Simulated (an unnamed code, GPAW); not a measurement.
# benzene-1,3-dithiol between two Ni chains: relaxation, then transmission at several levels, part 2 of 4

Aim: the conductance of benzene-1,3-dithiol between two Ni chains after relaxation, and whether geometry, basis or functional moves it most.

GPAW 26.7.0 and the unnamed code; unnamed-code plane waves; relaxation of the junction with the lead ends held; PAW set soft_1 (the session's first sound run).

So far. Step 2 (Relaxing the atoms): The relaxation lowered the energy of the cell by 3.64 eV.

## Step 3: Plane-wave reference (PBE)

Plane waves give the reference curve, free of the bias of atom-centred orbitals.

This step: unnamed-code plane waves; Landauer transmission by layers, zero bias; PAW set soft_1 (unnamed code).

Input file input.yaml:

```yaml
crystal:
  lattice:
    - [18.0876779068, 0.0, 0.0]
    - [0.0, 9.3099375671, 0.0]
    - [0.0, 0.0, 37.7829553279]
  atoms:
    - { symbol: Ni, position: [0.5, 0.5, 0.0285843177], spin: 1.0 }
    - { symbol: Ni, position: [0.5, 0.5, 0.0857529532], spin: 1.0 }
    - { symbol: Ni, position: [0.5, 0.5, 0.1429215887], spin: 1.0 }
    - { symbol: Ni, position: [0.5, 0.5, 0.2000902241], spin: 1.0 }
    - { symbol: Ni, position: [0.5, 0.5, 0.2572588596], spin: 1.0 }
    - { symbol: Ni, position: [0.5, 0.5, 0.3144274951], spin: 1.0 }
    - { symbol: Ni, position: [0.522602531, 0.6214262126, 0.3659227091], spin: 1.0 }
    - { symbol: Ni, position: [0.4871404718, 0.3885530709, 0.3683219875], spin: 1.0 }
    - { symbol: S, position: [0.4626814523, 0.5367270746, 0.4105862701] }
    - { symbol: H, position: [0.6210086146, 0.4768875818, 0.4292731705] }
    - { symbol: C, position: [0.5127611862, 0.5148357914, 0.4518751629] }
    - { symbol: C, position: [0.5889349786, 0.4877536251, 0.453540018] }
    - { symbol: H, position: [0.4124362107, 0.5507711475, 0.481864317] }
    - { symbol: C, position: [0.4716162766, 0.5290374914, 0.4831996347] }
    - { symbol: C, position: [0.6228590329, 0.4752581751, 0.486595767] }
    - { symbol: H, position: [0.6821408021, 0.4545134076, 0.4879847512] }
    - { symbol: C, position: [0.5824305956, 0.4885045605, 0.5178690819] }
    - { symbol: C, position: [0.505982597, 0.5155100778, 0.5166705257] }
    - { symbol: H, position: [0.6098932705, 0.4780348152, 0.5434126086] }
    - { symbol: S, position: [0.4484271708, 0.5322752106, 0.5546511423] }
    - { symbol: Ni, position: [0.4956964935, 0.5287638303, 0.6056899324], spin: 1.0 }
    - { symbol: Ni, position: [0.4927911043, 0.6819692826, 0.6495057434], spin: 1.0 }
    - { symbol: Ni, position: [0.5, 0.5, 0.6855725049], spin: 1.0 }
    - { symbol: Ni, position: [0.5, 0.5, 0.7427411404], spin: 1.0 }
    - { symbol: Ni, position: [0.5, 0.5, 0.7999097759], spin: 1.0 }
    - { symbol: Ni, position: [0.5, 0.5, 0.8570784113], spin: 1.0 }
    - { symbol: Ni, position: [0.5, 0.5, 0.9142470468], spin: 1.0 }
    - { symbol: Ni, position: [0.5, 0.5, 0.9714156823], spin: 1.0 }
magnetization:
  spin_polarized: true
kpoints:
  mp_grid: { grid: [1, 1, 2] }
hamiltonian:
  xc: pbe
  pseudopotentials: { kind: paw, paw: { folder: soft_1 } }
scf:
  occupations: { method: fermi_dirac, width: 0.1 }
output:
  transmission:
    leads: [[0, 1]]
    e_range: [-2, 2]
    de: 0.025
    kmesh: [1, 1]
    reduced_basis: true
  write_potential: true
  write_density: true
  volumetric_format: npy
  elf: true
```

Started as:

```
$ dft run input.yaml --threads 4 --pin off --max-ram 8192MiB --backend cpu --events-out ev --progress --plain --runs-dir out
```

Numbers of over 12 decimals in the logs are rounded to 6 here.

Log:

```text
Engine: dft, aarch64-unknown-linux-gnu
Pseudopotentials: kind: paw
Pseudopotential: Ni, paw, valence charge 18, recommended cutoff 420 eV (normal), soft_1/Ni.paw
Pseudopotential: S, paw, valence charge 6, recommended cutoff 420 eV (normal), soft_1/S.paw
Pseudopotential: H, paw, valence charge 1, recommended cutoff 420 eV (normal), soft_1/H.paw
Pseudopotential: C, paw, valence charge 4, recommended cutoff 420 eV (normal), soft_1/C.paw
Functional definition: PBE
  parameter kappa = 0.804
  parameter beta = 0.066725
  exchange = pbe_x(kappa = kappa, mu = beta*pi^2/3)
  correlation = pbe_c(beta = beta)
Error: memory limit exceeded: the `transmission` phase of `transmission` needs 8.97 GiB against the run's memory maximum of 8.00 GiB; largest carriers: transmission 6.40 GiB, source scf state 1.57 GiB, source scf tables 0.65 GiB, unmodelled-tail allowance 0.36 GiB; the layers of output.transmission grow with the square of the cell's cross-section: a lower cutoff or a narrower output.transmission.e_range takes less, and so, most of all in a narrow cell, does a wider de; where no e_range is typed, a fill by count is planned with a gap of 40 thermal energies
with nothing else changed it takes a maximum of at least 8.97 GiB, with nothing to spare, and 9.87 GiB leaves up to a tenth: --max-ram 9.87GiB where that set the maximum, else more of the term that did, and with no share typed, where 9.87 GiB is over 0.88 of the host's memory or its container's limit, a share of 0.88 or more that holds the maximum too (--max-ram-frac F), where one does; The budget is ten elevenths of [...]
`transmission` follows the SCF: where the deck gives it k-points, a mesh or a band count of its own, those are what to reduce (not on a resume, whose deck is fixed)
```

Wall time 3.4 s (4 threads of Arm Neoverse V1, shared host); peak memory 0.44 GiB.

The program refused the input before any cycle.

The program's message: “Error: memory limit exceeded: the `transmission` phase of `transmission` needs 8.97 GiB against the run's memory maximum of 8.00 GiB; largest carriers: transmission 6.40 GiB, source scf state 1.57 GiB …”

## Step 4: GPAW, dzp

Localised orbitals split the wire into layers that couple to their neighbours alone, which is what the Green's function method needs; double zeta with polarisation is the usual level for numbers.

This step: GPAW LCAO, PAW setups; Landauer transmission from Green's functions with principal layers (ASE), zero bias (GPAW 26.7.0).

Input file run.py:

```python
import json
import numpy as np
from ase import Atoms
from ase.transport.calculators import TransportCalculator
from gpaw import GPAW, FermiDirac
from gpaw.lcao.tools import get_lcao_hamiltonian
from scipy.linalg import eigh

# The junction with lead layers at both ends, along the third cell vector
device = Atoms(
    ['Ni', 'Ni', 'Ni', 'Ni', 'Ni', 'Ni', 'Ni', 'Ni', 'S', 'H', 'C', 'C', 'H', 'C', 'C', 'H', 'C', 'C', 'H', 'S', 'Ni', 'Ni', 'Ni', 'Ni', 'Ni', 'Ni', 'Ni', 'Ni'],
    positions=[
        [9.04384, 4.65497, 1.08000],
        [9.04384, 4.65497, 3.24000],
        [9.04384, 4.65497, 5.40000],
        [9.04384, 4.65497, 7.56000],
        [9.04384, 4.65497, 9.72000],
        [9.04384, 4.65497, 11.88000],
        [9.45267, 5.78544, 13.82564],
        [8.81124, 3.61740, 13.91629],
        [8.36883, 4.99690, 15.51316],
        [11.23260, 4.43979, 16.21921],
        [9.27466, 4.79309, 17.07318],
        [10.65247, 4.54096, 17.13608],
        [7.46001, 5.12764, 18.20626],
        [8.53044, 4.92531, 18.25671],
        [11.26607, 4.42462, 18.38503],
        [12.33834, 4.23149, 18.43751],
        [10.53482, 4.54795, 19.56662],
        [9.15205, 4.79937, 19.52134],
        [11.03155, 4.45047, 20.53173],
        [8.11101, 4.95545, 20.95636],
        [8.96600, 4.92276, 22.88476],
        [8.91345, 6.34909, 24.54025],
        [9.04384, 4.65497, 25.90296],
        [9.04384, 4.65497, 28.06296],
        [9.04384, 4.65497, 30.22296],
        [9.04384, 4.65497, 32.38296],
        [9.04384, 4.65497, 34.54296],
        [9.04384, 4.65497, 36.70296]],
    cell=[[18.08768, 0.0, 0.0], [0.0, 9.30994, 0.0], [0.0, 0.0, 37.78296]],
    pbc=True,
    magmoms=[1.0, 1.0, 1.0, 1.0, 1.0, 1.0, 1.0, 1.0, 0.0, 0.0, 0.0, 0.0, 0.0, 0.0, 0.0, 0.0, 0.0, 0.0, 0.0, 0.0, 1.0, 1.0, 1.0, 1.0, 1.0, 1.0, 1.0, 1.0])

# One principal layer of the lead: the first 5 atoms of the device
lead = Atoms(
    ['Ni', 'Ni', 'Ni', 'Ni', 'Ni'],
    positions=[
        [9.04384, 4.65497, 1.08000],
        [9.04384, 4.65497, 3.24000],
        [9.04384, 4.65497, 5.40000],
        [9.04384, 4.65497, 7.56000],
        [9.04384, 4.65497, 9.72000]],
    cell=[[18.08768, 0.0, 0.0], [0.0, 9.30994, 0.0], [0.0, 0.0, 10.8]],
    pbc=True,
    magmoms=[1.0, 1.0, 1.0, 1.0, 1.0])

settings = dict(mode='lcao', basis='dzp', xc='PBE', h=0.18,
                occupations=FermiDirac(0.1), maxiter=250,
                mixer=dict(beta=0.05, nmaxold=8, weight=100.0),
                convergence=dict(density=0.0001))
energies = np.arange(-2, 2 + 1e-9, 0.025)
eta = 0.0001
n1, n2 = 1, 1
# k and -k transmit alike, so half of the mesh across the current serves
mesh = [(i, j) for i in range(n1) for j in range(n2) if (i, j) <= (-i % n1, -j % n2)]
weights = np.array([1 if (i, j) == (-i % n1, -j % n2) else 2 for i, j in mesh]) / (n1 * n2)

# [... helper functions left out ...]
fermi_lead = ground_state(lead, (1, 1, 11), 'lead.txt')
fermi_device = ground_state(device, (1, 1, 2), 'device.txt')
# [... loop over the mesh left out, but for ...]
        # Shift the lead onto the potential of the device's first layer
        shift = ((H[:, 0, 0] - H0[:, 0, 0]) / S0[0, 0]).real.mean()
# [...]
kT = 8.617333e-5 * 300
bias = [0.1, 0.2, 0.5, 1.0, 1.5, 2.0]
# [... integrals and printing left out ...]
```

Started as:

```
$ OMP_NUM_THREADS=1 OPENBLAS_NUM_THREADS=1 python run.py
```

Log:

```text
basis functions: device 556, principal layer 135
Fermi level: lead -3.9535 eV, device -3.7268 eV; lead shifted by -0.0126 eV
largest coupling past the next layer 1.00e-05 eV, largest misfit of the first layer 0.177 eV
  E-E_F (eV)   T up        T down      [channel counts left out]
    -2.000    6.6595e-03  3.8888e-03
    -1.975    6.8579e-03  6.4825e-03
    -1.950    7.1995e-03  3.0608e-02
    -1.925    7.7818e-03  3.6182e-02
    -1.900    8.7460e-03  3.0680e-02
    -1.875    1.0333e-02  2.0663e-02
    -1.850    1.2979e-02  2.9930e-02
    -1.825    1.7474e-02  4.2467e-02
    -1.800    2.5099e-02  4.3634e-02
    -1.775    3.7307e-02  3.2405e-02
    -1.750    5.4210e-02  2.2040e-02
    -1.725    7.3881e-02  1.5875e-02
    -1.700    9.8174e-02  1.2512e-02
    -1.675    1.4632e-01  1.0704e-02
    -1.650    3.1734e-01  9.7813e-03
    -1.625    4.6400e-01  9.4249e-03
[...]
1.825    1.2298e-03  1.0541e-03
     1.850    2.9253e-03  4.2965e-04
     1.875    4.7334e-03  4.3985e-05
     1.900    4.2640e-03  1.1690e-04
     1.925    6.0673e-04  1.0545e-03
     1.950    2.3810e-01  3.0292e-03
     1.975    1.4598e-01  4.0980e-03
     2.000    1.1656e-01  1.8246e-03
conductance at 300 K: 0.012895 G0 a cell; thermopower -9.876 uV/K
current from the zero-bias T(E) at 0.1 V: 0.099205 uA
current from the zero-bias T(E) at 0.2 V: 0.20029 uA
current from the zero-bias T(E) at 0.5 V: 0.57691 uA
current from the zero-bias T(E) at 1.0 V: 1.3363 uA
current from the zero-bias T(E) at 1.5 V: 2.536 uA
current from the zero-bias T(E) at 2.0 V: 5.0477 uA
```

Numbers from this step:

```yaml
conductance: 0.01289 G₀
largest_coupling_past_the_next_principal_layer: 1.00e-5 eV
largest_misfit_of_the_first_principal_layer: 0.1771 eV
shift_that_aligns_the_lead: -0.01259 eV
basis_functions_of_the_junction: 556
basis_functions_of_a_principal_layer: 135
transmission_at_the_fermi_level_spin_up: 0.01049
transmission_at_the_fermi_level_spin_down: 0.01843
```

Each spin. Transmission, zone mean against energy, zero at the Fermi level:

```
energy (eV)  T, spin up  T, spin down
     -2.000     0.00666       0.00389
     -1.800      0.0251        0.0436
     -1.625       0.464       0.00942
     -1.600      0.0928       0.00951
     -1.400      0.0377        0.0369
     -1.200       0.274        0.0468
     -1.175       0.546        0.0463
     -1.000       0.139         0.198
     -0.950       0.225        0.0659
     -0.850       0.728        0.0233
     -0.800       0.170        0.0111
     -0.600     0.00193        0.0863
     -0.525      0.0120         0.655
     -0.400      0.0129        0.0172
     -0.200      0.0120        0.0153
      0.000      0.0105        0.0184
      0.200     0.00881         0.135
      0.400     0.00714        0.0571
      0.600     0.00548        0.0155
      0.800     0.00404        0.0130
      1.000      5.4e-4       0.00846
      1.200     0.00137        0.0105
      1.400      0.0164        1.9e-6
      1.600     0.00329        0.0161
      1.800      3.2e-4       0.00182
      1.950       0.238       0.00303
      2.000       0.117       0.00182
```

Not self-consistent under bias; the bias window is split evenly. The current through one cell, from the zero-bias transmission by bias:

```
bias (V)  current through one cell, from the zero-bias transmission (μA)
   0.100                                                          0.0992
   0.200                                                           0.200
   0.500                                                           0.577
   1.000                                                            1.34
   1.500                                                            2.54
   2.000                                                            5.05
```

The transmission of the three most open eigenchannels by energy, zero at the Fermi level:

```
energy (eV)  channel 1 up  channel 2 up  channel 3 up  channel 1 down  channel 2 down  channel 3 down
     -2.000       0.00638        2.8e-4        3.8e-6         0.00389               0               0
     -1.800        0.0235       0.00161        5.3e-6          0.0407         0.00289          3.3e-6
     -1.600        0.0761        0.0167        3.3e-5         0.00797         0.00153          2.2e-7
     -1.400        0.0317       0.00434       0.00168          0.0250          0.0119          1.4e-5
     -1.200         0.266       0.00782        4.4e-4          0.0464          4.0e-4          2.8e-6
     -1.000         0.121        0.0182        1.3e-6           0.198          1.7e-4          1.4e-5
     -0.800         0.164       0.00674        2.9e-6         0.00818         0.00292          3.8e-5
     -0.600       0.00193        1.1e-8             0          0.0763          0.0100          2.7e-5
     -0.400        0.0129             0             0          0.0115         0.00523          5.0e-4
     -0.200        0.0120             0             0          0.0120         0.00276          5.2e-4
      0.000        0.0105       1.1e-12             0          0.0131         0.00530          4.3e-6
      0.200       0.00881       1.4e-12             0           0.128         0.00664          5.4e-7
      0.400       0.00714       1.8e-12             0          0.0535         0.00362          9.4e-7
      0.600       0.00548       2.3e-12             0          0.0154          1.7e-4          2.1e-6
      0.800       0.00404       3.0e-12             0          0.0130         4.4e-12               0
      1.000        5.4e-4       3.7e-12             0         0.00846         5.8e-12               0
      1.200       0.00137       5.2e-12             0          0.0105         8.0e-12               0
      1.400        0.0164       8.4e-12             0          1.9e-6         9.0e-10         1.3e-11
      1.600       0.00329       2.0e-11             0          0.0161         1.9e-11               0
      1.800        3.2e-4       7.0e-12       7.0e-12         0.00182         7.2e-11               0
      2.000         0.115       0.00172        2.0e-4         0.00182          6.8e-9         1.5e-11
```

Site moment by element, in μB:

```
element  atoms  mean  spread (r.m.s.)  least  largest
     Ni     16  1.10             0.15   0.77     1.21
      S      2  0.04             0.03   0.01     0.07
      H      4  0.00             0.00   0.00     0.00
      C      6  0.00             0.01  -0.01     0.01
```

The atoms farthest from the mean of their element:

```
atom        x, y, z (Å)  site moment (μB)
 Ni7  9.45, 5.79, 13.83              0.77
 Ni8  8.81, 3.62, 13.92              0.77
 Ni6  9.04, 4.65, 11.88              0.95
 Ni1   9.04, 4.65, 1.08              1.21
Ni27  9.04, 4.65, 34.54              1.20
Ni24  9.04, 4.65, 28.06              1.20
 Ni4   9.04, 4.65, 7.56              1.20
Ni26  9.04, 4.65, 32.38              1.20
```

Couplings past the next layer reach 1.0e-5 eV, small enough to drop; the matrix elements of the cell's first layer differ from the bulk lead's by up to 0.18 eV. That layer keeps its own values in the calculation, and only beyond it is the lead taken as perfect. The Fermi levels of lead and junction count from different zeros of potential, one for each periodic cell; with both set to zero, the small remaining shift is what aligns them. By hand: G = 0.01289 × 77.48 μS = 0.999 μS, a resistance of 1001 kΩ; at 0.1 V a linear junction would pass 0.0999 μA, and the integral over the bias window gives 0.0992 μA.

(Part 2 of 4 ends here.)

[Logs are printed without paths, hosts, clocks, repeated set-up lines and the standing remarks that a program may print on its own settings, such as how far it seeks lower states.]

[Hosts, paths, dates, database ids (printed as entryN), source tags and the programs' standing remarks are cut or masked in the printed files.]
